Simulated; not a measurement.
# SnO2 (Pbcn): the gap under strain at three levels

Wanted: gap changes of SnO2 (Pbcn) under several strains (per length; ions relaxed at each).

Main program and level: unnamed code; a semilocal functional, HSE06 and G0W0, plane waves, PAW.

This is a report of a sequence of runs, with most program output left out.

## (1) Starting point

The structure is orthorhombic, space group Pbcn (No. 60). The conventional cell has a = 4.735 Å, b = 5.751 Å, c = 5.247 Å, α = 90.00°, β = 90.00°, γ = 90.00°. Nearest to Sn lie 6 O at 2.04 to 2.11 Å. Nearest to O lie 3 Sn at 2.04 to 2.11 Å. Farther neighbours and most contacts between anions are not listed.

Coordinates:

```cif
data_structure
_symmetry_space_group_name_H-M 'Pbcn'
_symmetry_Int_Tables_number 60
_cell_length_a 4.7351
_cell_length_b 5.7509
_cell_length_c 5.2471
_cell_angle_alpha 90.000
_cell_angle_beta 90.000
_cell_angle_gamma 90.000
_cell_volume 142.89
loop_
_atom_site_label
_atom_site_type_symbol
_atom_site_symmetry_multiplicity
_atom_site_Wyckoff_symbol
_atom_site_fract_x
_atom_site_fract_y
_atom_site_fract_z
_atom_site_occupancy
Sn1 Sn 4 c 0.50000 0.66545 0.75000 1
O1 O 8 d 0.73031 0.60712 0.07860 1
```

The start is the Materials Project's (PBE, PBE+U or r2SCAN) relaxed structure. This is not the form that SnO2 usually takes at ambient conditions.

## (2) Unstrained: relaxing the ions

Gaps follow bond lengths, so the structure is brought to rest first.

This step: DFT, LDA, plane waves, PAW; PAW set soft_1.

Contents of input.yaml:

```yaml
crystal:
  lattice:
    - [4.73514617, 0.0, 0.0]
    - [0.0, 5.75091223, 0.0]
    - [0.0, 0.0, 5.24711425]
  atoms:
    - { symbol: Sn, position: [0.5, 0.66544775, 0.75] }
    - { symbol: Sn, position: [0.0, 0.83455225, 0.25] }
    - { symbol: Sn, position: [0.5, 0.33455225, 0.25] }
    - { symbol: Sn, position: [0.0, 0.16544775, 0.75] }
    - { symbol: O, position: [0.73030504, 0.60712347, 0.07860358] }
    - { symbol: O, position: [0.23030504, 0.89287653, 0.92139642] }
    - { symbol: O, position: [0.76969496, 0.89287653, 0.57860358] }
    - { symbol: O, position: [0.26969496, 0.60712347, 0.42139642] }
    - { symbol: O, position: [0.73030504, 0.39287653, 0.57860358] }
    - { symbol: O, position: [0.23030504, 0.10712347, 0.42139642] }
    - { symbol: O, position: [0.76969496, 0.10712347, 0.07860358] }
    - { symbol: O, position: [0.26969496, 0.39287653, 0.92139642] }
kpoints:
  mp_grid: { grid: [4, 4, 4] }
hamiltonian:
  xc: lda
  pseudopotentials: { kind: paw, paw: { folder: soft_1 }, xc_functional: pbe }
scf:
  occupations: { method: fermi_dirac, width: 0.02 }
relax:
  f_tol: 0.01
```

On the command line:

```bash
dft run input.yaml --threads 2 --pin off --max-ram 92160MiB --backend cuda --events-out ev --progress --plain --runs-dir out --devices 1 --max-vram 13GiB
```

The job ended after 9.8 s (1 × NVIDIA H100 80GB HBM3 (shared by 6 runs) with 2 threads of AMD EPYC 7R13 (Zen 3), shared host; peak memory 0.97 GiB).

Relaxation path:

```
step  energy less that of the first step (eV)  largest force component (eV/Å)
   1                                   0.0000                          0.0765
   2                                  -0.0014                          0.0258
   3                                  -0.0016                          0.0162
   4                                  -0.0016                          0.0052
```

The run keeps the 8 symmetry operations that it works with, so distortions that break them were not tested.

## (3) Unstrained: LDA

Contents of input.yaml:

```yaml
crystal:
  lattice:
    - [4.73514617, 0.0, 0.0]
    - [0.0, 5.75091223, 0.0]
    - [0.0, 0.0, 5.24711425]
  atoms:
    - { symbol: Sn, position: [0.5, 0.6652672226, 0.75] }
    - { symbol: Sn, position: [0.0, 0.8347327774, 0.25] }
    - { symbol: Sn, position: [0.5, 0.3347327774, 0.25] }
    - { symbol: Sn, position: [0.0, 0.1652672226, 0.75] }
    - { symbol: O, position: [0.7290539279, 0.6074963148, 0.078738322] }
    - { symbol: O, position: [0.2290539279, 0.8925036852, 0.921261678] }
    - { symbol: O, position: [0.7709460721, 0.8925036852, 0.578738322] }
    - { symbol: O, position: [0.2709460721, 0.6074963148, 0.421261678] }
    - { symbol: O, position: [0.7290539279, 0.3925036852, 0.578738322] }
    - { symbol: O, position: [0.2290539279, 0.1074963148, 0.421261678] }
    - { symbol: O, position: [0.7709460721, 0.1074963148, 0.078738322] }
    - { symbol: O, position: [0.2709460721, 0.3925036852, 0.921261678] }
kpoints:
  mp_grid: { grid: [6, 4, 4] }
  band_path:
    path:
      - [0.0, 0.0, 0.0]
      - [0.5, 0.0, 0.0]
      - [0.5, 0.5, 0.0]
      - [0.0, 0.5, 0.0]
      - [0.0, 0.0, 0.5]
      - [0.5, 0.0, 0.5]
      - [0.5, 0.5, 0.5]
      - [0.0, 0.5, 0.5]
      - [0.4, 0.0, 0.0]
    npoints: 1
hamiltonian:
  xc: lda
  pseudopotentials: { kind: paw, paw: { folder: soft_1 }, xc_functional: pbe }
scf:
  occupations: { method: fermi_dirac, width: 0.02 }
  n_extra_bands: 8
output:
  eigenvalues: true
  forces: true
  stress: true
  write_density: true
  write_potential: true
  elf: true
  volumetric_format: npy
```

Wall time 11 s (1 × NVIDIA H100 80GB HBM3 (shared by 6 runs) with 2 threads); peak memory 1 GiB; 18 s of CPU time.

This step gave:

| Quantity | Value |
| --- | --- |
| pressure | -4.862 GPa |
| gap | 1.228 eV |
| valence top at | k = (0.400, 0.000, 0.000) |
| conduction bottom at | Γ |
| least direct gap | 1.256 eV |

The gap is indirect, with the least direct gap 0.03 eV higher. The pressure of -5 GPa says that this functional would shrink the cell; it is kept.

## (4) Unstrained: G0W0

G0W0 replaces the xc potential by the self-energy, built once from these orbitals. Only a window of levels is corrected, while the sums run over the empty bands that the input names. This step takes PAW set soft_1 files.

This step: G0W0 on LDA, plane waves, PAW; PAW set soft_1.

input.yaml, the sections that differ from step 3:

```yaml
kpoints:
  mp_grid: { grid: [4, 2, 2] }
scf:
  occupations: { method: fixed }
gw:
  n_empty_bands: 537
  ecut_chi: 140
  qp_bands: [v4, c4]
  qp_kpoints: band_edges
  screening: { model: contour_deformation }
# crystal, hamiltonian: as in step 3
# output: removed
```

The job ended after 23 s (1 × NVIDIA H100 80GB HBM3 (shared by 6 runs) with 2 threads; peak memory 2 GiB; 37 s of CPU time).

This step gave:

- bands summed: 589
- RPA ε∞ on this mesh (eigenvalues): 6.197, 6.277, 6.351
- plane waves in the screening matrix: 537
- q-points in the mesh: 16
- G0W0 gap on the mesh: 2.686 eV
- k of the valence top: 0, 0, 0
- k of the conduction bottom: 0, 0, 0
- starting gap on the mesh: 1.248 eV
- Z at the valence top: 0.7262
- Z at the conduction bottom: 0.7947
- least direct G0W0 gap on the computed points: 2.686 eV

The gap on the mesh goes from 1.25 eV to 2.69 eV, a correction of +1.44 eV. Between the two edge states, bare exchange in place of the xc potential would open the gap by 10.23 eV, and correlation takes back 8.79 eV.

## (5) Unstrained: HSE06

The screened hybrid is the usual rung above semilocal functionals: a quarter of exact exchange, cut off beyond a few ångström.

This step: DFT, HSE06, plane waves, PAW; PAW set soft_1.

input.yaml, as its differences from that of step 4:

```diff
@@ -19,13 +19,26 @@
 kpoints:
-  mp_grid: { grid: [4, 2, 2] }
+  mp_grid: { grid: [4, 2, 4] }
+  band_path:
+    path:
+      - [0.0, 0.0, 0.0]
+      - [0.5, 0.0, 0.0]
+      - [0.5, 0.5, 0.0]
+      - [0.0, 0.5, 0.0]
+      - [0.0, 0.0, 0.5]
+      - [0.5, 0.0, 0.5]
+      - [0.5, 0.5, 0.5]
+      - [0.0, 0.5, 0.5]
+      - [0.4, 0.0, 0.0]
+    npoints: 1
 hamiltonian:
-  xc: lda
-  pseudopotentials: { kind: paw, paw: { folder: soft_1 }, xc_functional: pbe }
+  xc: hse06
+  pseudopotentials: { kind: paw, paw: { folder: soft_1 } }
 scf:
   occupations: { method: fixed }
-gw:
-  n_empty_bands: 537
-  ecut_chi: 140
-  qp_bands: [v4, c4]
-  qp_kpoints: band_edges
-  screening: { model: contour_deformation }
+  n_extra_bands: 8
+output:
+  eigenvalues: true
+  write_density: true
+  write_potential: true
+  elf: true
+  volumetric_format: npy
```

Run time: 48 s. Hardware: 1 × NVIDIA H100 80GB HBM3 (shared by 6 runs) with 2 threads; peak memory 1.6 GiB.

Numbers from this step:

```
gap                     : 3.092 eV
valence top at          : Γ
conduction bottom at    : Γ
least direct gap        : 3.092 eV
exact-exchange fraction : 0.25
```

The gap stands +1.86 eV against LDA, and the valence top moves to Γ.

## (6) Hydrostatic -2.0 %: relaxing the ions

This step: DFT, LDA, plane waves, PAW; PAW set soft_1.

The cell differs from the one that the last finished run ended in (a 4.735 → 4.640 Å, b 5.751 → 5.636 Å, c 5.247 → 5.142 Å).

input.yaml, as its differences from that of step 5:

```diff
@@ -2,5 +2,5 @@
   lattice:
-    - [4.73514617, 0.0, 0.0]
-    - [0.0, 5.75091223, 0.0]
-    - [0.0, 0.0, 5.24711425]
+    - [4.6404432466, 0.0, 0.0]
+    - [0.0, 5.6358939854, 0.0]
+    - [0.0, 0.0, 5.142171965]
   atoms:
@@ -19,23 +19,11 @@
 kpoints:
-  mp_grid: { grid: [4, 2, 4] }
-  band_path:
-    path:
-      - [0.0, 0.0, 0.0]
-      - [0.5, 0.0, 0.0]
-      - [0.5, 0.5, 0.0]
-      - [0.0, 0.5, 0.0]
-      - [0.0, 0.0, 0.5]
-      - [0.5, 0.0, 0.5]
-      - [0.5, 0.5, 0.5]
-      - [0.0, 0.5, 0.5]
-      - [0.4, 0.0, 0.0]
-    npoints: 1
+  mp_grid: { grid: [4, 4, 4] }
 hamiltonian:
-  xc: hse06
-  pseudopotentials: { kind: paw, paw: { folder: soft_1 } }
+  xc: lda
+  pseudopotentials: { kind: paw, paw: { folder: soft_1 }, xc_functional: pbe }
 scf:
-  occupations: { method: fixed }
-  n_extra_bands: 8
+  occupations: { method: fermi_dirac, width: 0.02 }
+relax:
+  f_tol: 0.01
 output:
-  eigenvalues: true
   write_density: true
```

It took 9.8 s on 1 × NVIDIA H100 80GB HBM3 (shared by 6 runs) with 2 threads; peak memory 1 GiB.

Step by step:

```
step  energy less that of the first step (eV)  largest force component (eV/Å)
   1                                   0.0000                          0.2040
   2                                  -0.0308                          0.1068
   3                                  -0.0351                          0.0299
   4                                  -0.0354                          0.0092
```

The run keeps the 8 symmetry operations that it works with, so distortions that break them were not tested.

The atoms that moved most (Å):

```
atom      dx      dy      dz  length
 O12  -0.023   0.033   0.013   0.042
  O6   0.023   0.033   0.013   0.042
  O9   0.023   0.033  -0.013   0.042
  O7  -0.023   0.033  -0.013   0.042
 O11  -0.023  -0.033  -0.013   0.042
 O10   0.023  -0.033   0.013   0.042
  O5   0.023  -0.033  -0.013   0.042
  O8  -0.023  -0.033   0.013   0.042
```

Final coordinates:

```cif
data_structure
_symmetry_space_group_name_H-M 'P 1'
_symmetry_Int_Tables_number 1
_cell_length_a 4.6404
_cell_length_b 5.6359
_cell_length_c 5.1422
_cell_angle_alpha 90.000
_cell_angle_beta 90.000
_cell_angle_gamma 90.000
_cell_volume 134.48
loop_
_atom_site_label
_atom_site_type_symbol
_atom_site_fract_x
_atom_site_fract_y
_atom_site_fract_z
_atom_site_occupancy
Sn1 Sn 0.50000 0.66930 0.75000 1
Sn2 Sn 0.00000 0.83070 0.25000 1
Sn3 Sn 0.50000 0.33070 0.25000 1
Sn4 Sn 0.00000 0.16930 0.75000 1
O5 O 0.73395 0.60171 0.07621 1
O6 O 0.23395 0.89829 0.92379 1
O7 O 0.76605 0.89829 0.57621 1
O8 O 0.26605 0.60171 0.42379 1
O9 O 0.73395 0.39829 0.57621 1
O10 O 0.23395 0.10171 0.42379 1
O11 O 0.76605 0.10171 0.07621 1
O12 O 0.26605 0.39829 0.92379 1
```

## (7) Hydrostatic -2.0 %: LDA

Contents of input.yaml:

```yaml
crystal:
  lattice:
    - [4.6404432466, 0.0, 0.0]
    - [0.0, 5.6358939854, 0.0]
    - [0.0, 0.0, 5.142171965]
  atoms:
    - { symbol: Sn, position: [0.5, 0.6693002647, 0.75] }
    - { symbol: Sn, position: [0.0, 0.8306997353, 0.25] }
    - { symbol: Sn, position: [0.5, 0.3306997353, 0.25] }
    - { symbol: Sn, position: [0.0, 0.1693002647, 0.75] }
    - { symbol: O, position: [0.7339462318, 0.6017057905, 0.0762074223] }
    - { symbol: O, position: [0.2339462318, 0.8982942095, 0.9237925777] }
    - { symbol: O, position: [0.7660537682, 0.8982942095, 0.5762074223] }
    - { symbol: O, position: [0.2660537682, 0.6017057905, 0.4237925777] }
    - { symbol: O, position: [0.7339462318, 0.3982942095, 0.5762074223] }
    - { symbol: O, position: [0.2339462318, 0.1017057905, 0.4237925777] }
    - { symbol: O, position: [0.7660537682, 0.1017057905, 0.0762074223] }
    - { symbol: O, position: [0.2660537682, 0.3982942095, 0.9237925777] }
kpoints:
  mp_grid: { grid: [6, 4, 4] }
  band_path:
    path:
      - [0.0, 0.0, 0.0]
      - [0.5, 0.0, 0.0]
      - [0.5, 0.5, 0.0]
      - [0.0, 0.5, 0.0]
      - [0.0, 0.0, 0.5]
      - [0.5, 0.0, 0.5]
      - [0.5, 0.5, 0.5]
      - [0.0, 0.5, 0.5]
      - [0.4, 0.0, 0.0]
    npoints: 1
hamiltonian:
  xc: lda
  pseudopotentials: { kind: paw, paw: { folder: soft_1 }, xc_functional: pbe }
scf:
  occupations: { method: fermi_dirac, width: 0.02 }
  n_extra_bands: 8
output:
  eigenvalues: true
  forces: true
  stress: true
  write_density: true
  write_potential: true
  elf: true
  volumetric_format: npy
```

Wall time 11 s (1 × NVIDIA H100 80GB HBM3 (shared by 6 runs) with 2 threads); peak memory 1 GiB; 15 s of CPU time.

Numbers from this step:

```yaml
pressure: 7.326 GPa
gap: 1.888 eV
valence_top_at: Γ
conduction_bottom_at: Γ
least_direct_gap: 1.888 eV
```

The gap is direct, at Γ. The pressure of 7 GPa says that this functional would expand the cell; it is kept.

## (8) Hydrostatic -2.0 %: G0W0

This step: G0W0 on LDA, plane waves, PAW; PAW set soft_1.

input.yaml, the sections that differ from step 7:

```yaml
kpoints:
  mp_grid: { grid: [4, 2, 2] }
scf:
  occupations: { method: fixed }
gw:
  n_empty_bands: 537
  ecut_chi: 140
  qp_bands: [v4, c4]
  qp_kpoints: band_edges
  screening: { model: contour_deformation }
# crystal, hamiltonian: as in step 7
# output: removed
```

Run time: 35 s. Hardware: 1 × NVIDIA H100 80GB HBM3 (shared by 6 runs) with 2 threads; peak memory 1.9 GiB; 56 s of CPU time.

This step gave:

| Item | Value |
| --- | --- |
| bands summed | 589 |
| RPA ε∞ on this mesh (eigenvalues) | 4.852, 5.123, 5.126 |
| plane waves in the screening matrix | 515 |
| G0W0 gap on the mesh | 3.571 eV |
| k of the valence top | 0, 0, 0 |
| k of the conduction bottom | 0, 0, 0 |
| starting gap on the mesh | 1.881 eV |
| least direct G0W0 gap on the computed points | 3.571 eV |

The gap on the mesh goes from 1.88 eV to 3.57 eV, a correction of +1.69 eV. Between the two edge states, bare exchange in place of the xc potential would open the gap by 10.49 eV, and correlation takes back 8.80 eV.

## (9) Hydrostatic -2.0 %: HSE06

This step: DFT, HSE06, plane waves, PAW; PAW set soft_1.

input.yaml, as its differences from that of step 8:

```diff
@@ -19,13 +19,26 @@
 kpoints:
-  mp_grid: { grid: [4, 2, 2] }
+  mp_grid: { grid: [4, 2, 4] }
+  band_path:
+    path:
+      - [0.0, 0.0, 0.0]
+      - [0.5, 0.0, 0.0]
+      - [0.5, 0.5, 0.0]
+      - [0.0, 0.5, 0.0]
+      - [0.0, 0.0, 0.5]
+      - [0.5, 0.0, 0.5]
+      - [0.5, 0.5, 0.5]
+      - [0.0, 0.5, 0.5]
+      - [0.4, 0.0, 0.0]
+    npoints: 1
 hamiltonian:
-  xc: lda
-  pseudopotentials: { kind: paw, paw: { folder: soft_1 }, xc_functional: pbe }
+  xc: hse06
+  pseudopotentials: { kind: paw, paw: { folder: soft_1 } }
 scf:
   occupations: { method: fixed }
-gw:
-  n_empty_bands: 537
-  ecut_chi: 140
-  qp_bands: [v4, c4]
-  qp_kpoints: band_edges
-  screening: { model: contour_deformation }
+  n_extra_bands: 8
+output:
+  eigenvalues: true
+  write_density: true
+  write_potential: true
+  elf: true
+  volumetric_format: npy
```

Run time: 37 s. Hardware: 1 × NVIDIA H100 80GB HBM3 (shared by 6 runs) with 2 threads; peak memory 1.6 GiB; 57 s of CPU time.

This step gave:

```
gap                  : 3.773 eV
valence top at       : Γ
conduction bottom at : Γ
least direct gap     : 3.773 eV
```

The gap stands +1.88 eV against LDA.

## (10) Hydrostatic +3.0 %: relaxing the ions

This step: DFT, LDA, plane waves, PAW; PAW set soft_1.

The cell differs from the one that the last finished run ended in (a 4.640 → 4.877 Å, b 5.636 → 5.923 Å, c 5.142 → 5.405 Å).

Contents of input.yaml:

```yaml
crystal:
  lattice:
    - [4.8772005551, 0.0, 0.0]
    - [0.0, 5.9234395969, 0.0]
    - [0.0, 0.0, 5.4045276775]
  atoms:
    - { symbol: Sn, position: [0.5, 0.6652672226, 0.75] }
    - { symbol: Sn, position: [0.0, 0.8347327774, 0.25] }
    - { symbol: Sn, position: [0.5, 0.3347327774, 0.25] }
    - { symbol: Sn, position: [0.0, 0.1652672226, 0.75] }
    - { symbol: O, position: [0.7290539279, 0.6074963148, 0.078738322] }
    - { symbol: O, position: [0.2290539279, 0.8925036852, 0.921261678] }
    - { symbol: O, position: [0.7709460721, 0.8925036852, 0.578738322] }
    - { symbol: O, position: [0.2709460721, 0.6074963148, 0.421261678] }
    - { symbol: O, position: [0.7290539279, 0.3925036852, 0.578738322] }
    - { symbol: O, position: [0.2290539279, 0.1074963148, 0.421261678] }
    - { symbol: O, position: [0.7709460721, 0.1074963148, 0.078738322] }
    - { symbol: O, position: [0.2709460721, 0.3925036852, 0.921261678] }
kpoints:
  mp_grid: { grid: [4, 4, 4] }
hamiltonian:
  xc: lda
  pseudopotentials: { kind: paw, paw: { folder: soft_1 }, xc_functional: pbe }
scf:
  occupations: { method: fermi_dirac, width: 0.02 }
relax:
  f_tol: 0.01
```

The job ended after 8.4 s (1 × NVIDIA H100 80GB HBM3 (shared by 6 runs) with 2 threads; peak memory 0.96 GiB).

Step by step:

```
step  energy less that of the first step (eV)  largest force component (eV/Å)
   1                                   0.0000                          0.2198
   2                                  -0.0453                          0.1465
   3                                  -0.0503                          0.0596
   4                                  -0.0509                          0.0214
   5                                  -0.0511                          0.0046
```

Forces are held to the 8 operations that the run works with; a distortion that breaks them can't arise in this run.

The atoms that moved most (Å):

```
atom      dx      dy      dz  length
 O12   0.030  -0.039  -0.008   0.050
  O8   0.030   0.039  -0.008   0.050
  O5  -0.030   0.039   0.008   0.050
 O10  -0.030   0.039  -0.008   0.050
  O9  -0.030  -0.039   0.008   0.050
 O11   0.030   0.039   0.008   0.050
  O6  -0.030  -0.039  -0.008   0.050
  O7   0.030  -0.039   0.008   0.050
```

(Part 1 of 3 ends here.)

[Paths, hosts, dates, memory and timing lines, banners, echoed tables and standing remarks are left out of the program output.]

[Logs are printed without paths, hosts, clocks, repeated set-up lines and the standing remarks that a program may print on its own settings, such as how far it seeks lower states.]

[Runs of the session that timed out or met a known fault of the program may be left out.]

[Cells called generated may have been cut or substituted from an entry of the Crystallography Open Database or the Materials Project.]

[Hosts, paths, dates, database ids (printed as entryN), source tags and the programs' standing remarks are cut or masked in the printed files.]
